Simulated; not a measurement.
# How BiAs (hypothetical, Fm-3m) expands on warming, part 4 of 4

Wanted: α(T), C_P(T) and B(T) of BiAs (hypothetical) in the quasi-harmonic approximation. The crystal structure is hypothetical: it was made by swapping elements on a known structure type.

DFT PBEsol, scalar-relativistic, plane waves, PAW.

So far. Step 5 (Relaxing to small residual forces and stress): The residual pressure is -1.6e-4 GPa, small enough for phonons. Step 6 (A run with changed settings: basis.xc_grid = 1): The run ends at a pressure of 0.00 GPa. The relaxed cell has a = 5.943 Å (conventional setting).

## (10) Phonons of the refused cell

The study refused this cell, so its phonons are run alone to see which modes are imaginary.

The input, input.yaml:

```yaml
crystal:
  lattice:
    - [2.1010823625, 1.2130604676, 3.4310482122]
    - [-2.1010823625, 1.2130604676, 3.4310482122]
    - [0.0, -2.4261209352, 3.4310482122]
  atoms:
    - { symbol: Bi, position: [0.5, 0.5, 0.5] }
    - { symbol: As, position: [0.0, 0.0, 0.0] }
kpoints:
  mp_grid: { grid: [12, 12, 12] }
hamiltonian:
  xc: pbesol
scf:
  occupations: { method: gaussian, width: 0.01 }
output:
  eigenvalues: true
phonons:
  method: dfpt
  qmesh: [4, 4, 4]
  temperatures: { t_max: 1000, t_step: 50 }
  qpath:
    path:
      - [[0.0, 0.0, 0.0], [0.49999952, 0.5, -4.8e-07], [0.62499976, 0.37500012, -3.6e-07]]
      - [[0.37500036, 3.6e-07, -0.375], [0.0, 0.0, 0.0], [0.50000024, 2.4e-07, 0.0], [0.5, 0.25000024, -0.25000024], [0.49999952, 0.5, -4.8e-07]]
    npoints: 10
```

Started as:

```console
$ dft run input.yaml --threads 4 --pin off --max-ram 8192MiB --backend cpu --events-out ev --progress --plain --runs-dir out
```

Numbers of over 12 decimals in the logs are rounded to 6 here.

The program printed:

```text
[...]
Crystal: 2 atoms, lattice volume = 52.469 Å³
Basis set: ecut = 420 eV, 965 PW (Γ), exchange–correlation on 60×60×60 points (8 copies of the dense FFT grid, shifted against one another)
Bands: 19, of which v1, the nominal top of the filled ones, is band 15 counted from 1 (14 counted from 0)
Symmetry: 48 space group operations
k-points: 72 of 1728
[...]
SCF iter   1: F=—  HF=-17055.013953 eV  |F-HF|=—  |Δ(HF+E_count)|=         —  Δρ=1.13e-3  dr2=5.09e-4  ethr=1.77e-3  ⟨swp⟩=6.5  Hψ=6359  notcnv=0
[...]
SCF iter   7: F=-17055.012868 eV  HF=-17055.012868 eV  |F-HF|=0.00e0  |Δ(HF+E_count)|=  1.93e-10  Δρ=1.33e-7  dr2=6.11e-12  ethr=1.00e-12  ⟨swp⟩=7.0  Hψ=7222  notcnv=0
SCF 1 converged in 7 iterations: F = -17055.012868 eV  dr2 = 6.11e-12
[...]
SCF iter   8: F=-17055.012868 eV  HF=-17055.012868 eV  |F-HF|=3.64e-12  |Δ(HF+E_count)|=  7.28e-12  Δρ=6.46e-9  dr2=2.27e-14  ethr=1.00e-12  ⟨swp⟩=1.1  Hψ=3046  notcnv=0
SCF 2 converged in 8 iterations: F = -17055.012868 eV  dr2 = 2.27e-14
k-points: 189 of 1728 (irreducible under 6 space group operations, time reversal used)
[...]
SCF iter   3: F=-17055.012868 eV  HF=-17055.012868 eV  |F-HF|=5.82e-11  |Δ(HF+E_count)|=  1.13e-10  Δρ=2.48e-7  dr2=2.56e-11  ethr=1.00e-12  ⟨swp⟩=4.4  Hψ=16910  notcnv=0
SCF 3 converged in 3 iterations: F = -17055.012868 eV  dr2 = 2.56e-11
NSCF: frozen V_eff on 189 k-points
[...]
DFPT response loops at q = (0, 0, 0) (fractional): preconditioner auto → Resta (q_TF=auto, 2.486 Å⁻¹)  ε∞=26.0 (no band partly filled); β = 1.00, the filter's whole step (`scf.mixing.beta` (0.50) is not read by the response loops at its default; to damp them type it under 1.00, their step now; it binds the ground state too); Broyden in place of MSR1
[...]
SCF converged after 7 iterations
Free energy (F): -17055.012868 eV
[...]
Internal energy: -17055.012868 eV  (E = F + TS)
E sigma→0 (E₀):  -17055.012868 eV
Fermi energy:    10.962314 eV
[...]
--- Band table (eV; the first three rows and the last of 72) ---
  k-point 0: bands = [... 11 lower, 4.6708, 9.3516, 9.3516, 9.3516, 14.7780, 14.7780, 14.7780, 16.7167]
  k-point 1: bands = [... 11 lower, 4.3949, 9.3725, 9.3725, 9.4836, 14.3457, 14.4212, 14.4212, 16.5249]
  k-point 2: bands = [... 11 lower, 3.6876, 9.4415, 9.4415, 9.7687, 13.4968, 13.6450, 13.6450, 16.4658]
  k-point 71: bands = [... 11 lower, 0.6978, 5.9919, 5.9919, 10.8713, 11.6239, 16.3642, 16.3642, 18.0463]
--- Phonons (Γ-DFPT): 2 representative perturbations + reference (Σ response iterations 6) ---
  ASR residual: 1.511e-4 → 0.000e0 eV/Å²; symmetrization residual: 7.658e-6 eV/Å²
  ASR residual per site (eV/Å²): 1.51e-4 2.92e-5
  Γ frequencies (cm⁻¹): -128.39 -128.39 -128.39 0.00 0.00 0.00
--- Phonons (arbitrary-q DFPT): 8 irreducible q on the 4×4×4 mesh ---
  q = [0.0000, 0.0000, 0.0000] (star 1, of the zone-centre solve; hermiticity 4.58e-6, symmetrization 1.78e-11): -128.39 -128.39 -128.39 -0.00 0.00 0.00
  q = [0.0000, 0.0000, 0.2500] (star 8, 4 solved perturbations on 936 of 1728 k-point pairs; hermiticity 6.05e-6, symmetrization 2.96e-7): 50.20 50.20 72.77 130.29 130.29 153.28
[...]
sum rule: each row above includes the acoustic sum rule's correction from the zone centre's row sums; it moved no ω² by more than (0.44 cm⁻¹)²
  mesh force constants: q→R imaginary residual 1.22e-18; ASR residual 1.511e-4 → 0.000e0 eV/Å²; symmetrization residual 3.553e-15 eV/Å²
  interpolated dispersion: 62 rows × 6 modes
  density of states and harmonic sums: on the 20×20×20 q-mesh, interpolated from the force constants of a 4×4×4 supercell (no non-analytic term)
  largest difference from the sums on the solved wave vectors: F 6.83e-4 eV, S 4.83e-6 and C_V 3.10e-6 eV/K
  zero-point energy: 0.033279 eV/cell   skipped modes (ω ≤ 0): 43, of them read as no rigid motion or as one in doubt: 40 (6.988e-2 modes/cell left out, lowest -128.39 cm⁻¹)   left out of the sums: 1.17e-2 of the cell's modes: C_V's classical limit lies that fraction below 3 k_B per atom; for a crystal, a wire or a layer, F and S can be off by more, and a phonons.interpolated_qmesh denser along its periods is the remedy for the sampling
```

The job ended after 6.6 min (4 threads of Arm Neoverse V2, shared host; peak memory 4.2 GiB; 26 min of CPU time).

This step gave:

| Quantity | Value |
| --- | --- |
| Γ frequencies | -128.4, -128.4, -128.4, 0, 0, 0 cm⁻¹ (negative: imaginary) |
| lowest frequency on the path | -128.4 cm⁻¹ |
| point group | m-3m |
| highest frequency | 171.7 cm⁻¹ |

No LO-TO term. The phonon branches at the labelled points (cm⁻¹):

| point | branch 1 | branch 2 | branch 3 | branch 4 | branch 5 | branch 6 |
| --- | --- | --- | --- | --- | --- | --- |
| Γ | -128 | -128 | -128 | 0 | 0 | 0 |
| halfway | 18 | 18 | 72 | 72 | 84 | 143 |
| X | 22 | 22 | 41 | 97 | 97 | 100 |
| halfway | 33 | 43 | 44 | 100 | 106 | 116 |
| U | 45 | 46 | 64 | 91 | 120 | 142 |
| jump to K | 45 | 46 | 64 | 91 | 120 | 142 |
| halfway | 36 | 63 | 85 | 87 | 143 | 158 |
| Γ | -128 | -128 | -128 | 0 | 0 | 0 |
| halfway | 50 | 50 | 73 | 130 | 130 | 153 |
| L | 76 | 76 | 110 | 144 | 144 | 159 |
| halfway | 53 | 62 | 90 | 119 | 120 | 147 |
| W | 41 | 41 | 81 | 98 | 98 | 143 |
| halfway | 40 | 44 | 52 | 101 | 103 | 129 |
| X | 22 | 22 | 41 | 97 | 97 | 100 |

The phonon branches as a text plot (rows in cm⁻¹):

```
    165 |                                    ****
    153 |                  *******          * ** ******
    140 |    ****        **  ****            *  *****  *******
    128 |        *      *  **    *         **       **
    115 |         **   ****       **             *    **      *
    103 |   *       *****                  *   ** ***   *********
     90 |      *  ***    ** ***** **          *      ***
     78 |    *****         *   * *          **  *****   ****
     65 |    **  *       ** ******        **  **   ****     **
     53 |   *     **    *  *     ***      * **        ***
     40 |  **       ************* ***    ***            *********
     28 |  *    ********         *  **   *                     **
     15 | *    *                     *  *
      3 |*   **                       **
    -10 |                         **
    -22 |                                 *
    -35 |  *                        *
    -47 |   *
    -60 |                           *
    -72 |                                *
    -85 |  *                        *    *
    -97 |
   -110 | *                          *
   -122 |**                          ****
         Γ           X  U|K            Γ         L        W     X
```

Tetrahedra on 20 20 20, mean over bins of 5 cm⁻¹. Table of phonon density of states by wavenumber; read off at these points:

| wavenumber (cm⁻¹) | phonon density of states (1/cm⁻¹/cell) |
| --- | --- |
| -128 | 1.0e-5 |
| -118 | 2.9e-4 |
| -112 | 3.3e-4 |
| -102 | 4.6e-4 |
| -98 | 5.1e-4 |
| -88 | 5.4e-4 |
| -78 | 5.7e-4 |
| -72 | 5.8e-4 |
| -62 | 6.3e-4 |
| -52 | 6.0e-4 |
| -48 | 5.9e-4 |
| -38 | 6.1e-4 |
| -32 | 6.3e-4 |
| -22 | 6.9e-4 |
| -12 | 7.9e-4 |
| -8 | 8.6e-4 |
| 2 | 0.00107 |
| 12 | 0.00181 |
| 18 | 0.00275 |
| 28 | 0.0109 |
| 32 | 0.0202 |
| 42 | 0.0840 |
| 52 | 0.0508 |
| 58 | 0.0440 |
| 68 | 0.0457 |
| 78 | 0.0401 |
| 82 | 0.0497 |
| 92 | 0.0503 |
| 98 | 0.0516 |
| 108 | 0.0352 |
| 118 | 0.0316 |
| 122 | 0.0336 |
| 132 | 0.0383 |
| 142 | 0.0588 |
| 148 | 0.0551 |
| 158 | 0.0201 |
| 162 | 0.0100 |
| 172 | 2.5e-4 |

No LO-TO term. Modes at Γ, with each element's share of the kinetic energy (negative means imaginary):

| mode | frequency (cm⁻¹) | symmetry | Bi % | As % |
| --- | --- | --- | --- | --- |
| 1 | -128.4 | T1u | 26 | 74 |
| 2 | -128.4 | T1u | 26 | 74 |
| 3 | -128.4 | T1u | 26 | 74 |
| 4 | 0.0 | T1u | 74 | 26 |
| 5 | 0.0 | T1u | 74 | 26 |
| 6 | 0.0 | T1u | 74 | 26 |

Displacements in mode 3 (-128.4 cm⁻¹), the largest set to 1:
```
Bi1  0.00  0.18 -0.36
As2  0.00 -0.51  1.00
```

The modes has structure finer than the step of the table below, so its rows give means over 10 cm⁻¹, whole bins alone (the curve runs from -138 to 187 cm⁻¹). Peaks (cm⁻¹: height): As 100.9: 0.0357, 143.8: 0.0554; Bi 43.6: 0.0809.

Phonopy on the run's constants, 17x17x17 mesh, Gaussian sigma 2.3 cm⁻¹. The modes by wavenumber; means over each step; values in 1/cm⁻¹/cell:

| wavenumber (cm⁻¹) | As | Bi |
| --- | --- | --- |
| -130 | 4.1e-5 | 1.6e-5 |
| -120 | 1.9e-4 | 7.6e-5 |
| -110 | 3.4e-4 | 1.4e-4 |
| -100 | 2.3e-4 | 1.1e-4 |
| -90 | 4.1e-4 | 2.2e-4 |
| -80 | 5.8e-4 | 3.1e-4 |
| -70 | 3.1e-4 | 2.2e-4 |
| -60 | 9.9e-5 | 1.2e-4 |
| -50 | 5.7e-4 | 6.3e-4 |
| -40 | 1.2e-4 | 1.7e-4 |
| -30 | 1.7e-4 | 9.6e-4 |
| -20 | 4.3e-5 | 6.9e-4 |
| -10 | 3.2e-5 | 7.0e-4 |
| 0 | 1.4e-5 | 4.4e-5 |
| 10 | 7.8e-5 | 7.7e-4 |
| 20 | 4.3e-4 | 0.00474 |
| 30 | 0.00151 | 0.0149 |
| 40 | 0.00450 | 0.0541 |
| 50 | 0.00568 | 0.0580 |
| 60 | 0.00547 | 0.0383 |
| 70 | 0.00970 | 0.0365 |
| 80 | 0.0198 | 0.0262 |
| 90 | 0.0246 | 0.0262 |
| 100 | 0.0321 | 0.0158 |
| 110 | 0.0269 | 0.00588 |
| 120 | 0.0281 | 0.00422 |
| 130 | 0.0344 | 0.00359 |
| 140 | 0.0464 | 0.00284 |
| 150 | 0.0403 | 0.00210 |
| 160 | 0.0141 | 0.00105 |
| 170 | 0.00287 | 4.1e-4 |
| 180 | 2.2e-5 | 5.0e-6 |

The lowest solved frequency is -128 cm⁻¹, so the cell is unstable here at these settings (gap near zero, smearing on, k-mesh not tested) and gives no valid free energy.

## (11) Outcome

```json
{"lowest frequency at the solved wavevectors": "-128 cm⁻¹"}
```

The relaxation moved the crystal from R-3m to Fm-3m; the results are of the latter. With imaginary harmonic modes at the relaxed cell the quasi-harmonic free energy is undefined, so no expansion is obtained for this phase at this level. The softest solved mode is 128i cm⁻¹ at q = (0, 0, 0), and 1 of 8 solved wavevectors carry a mode beyond 8i cm⁻¹. The PAW files were made for PBE and are used here under another functional, for which the program regenerates the frozen cores.

[Logs are printed without paths, hosts, clocks, repeated set-up lines and the standing remarks that a program may print on its own settings, such as how far it seeks lower states.]

[Hosts, paths, dates, database ids (printed as entryN), source tags and the programs' standing remarks are cut or masked in the printed files.]

[A step with changed settings may run another functional than the one named; its input shows which.]
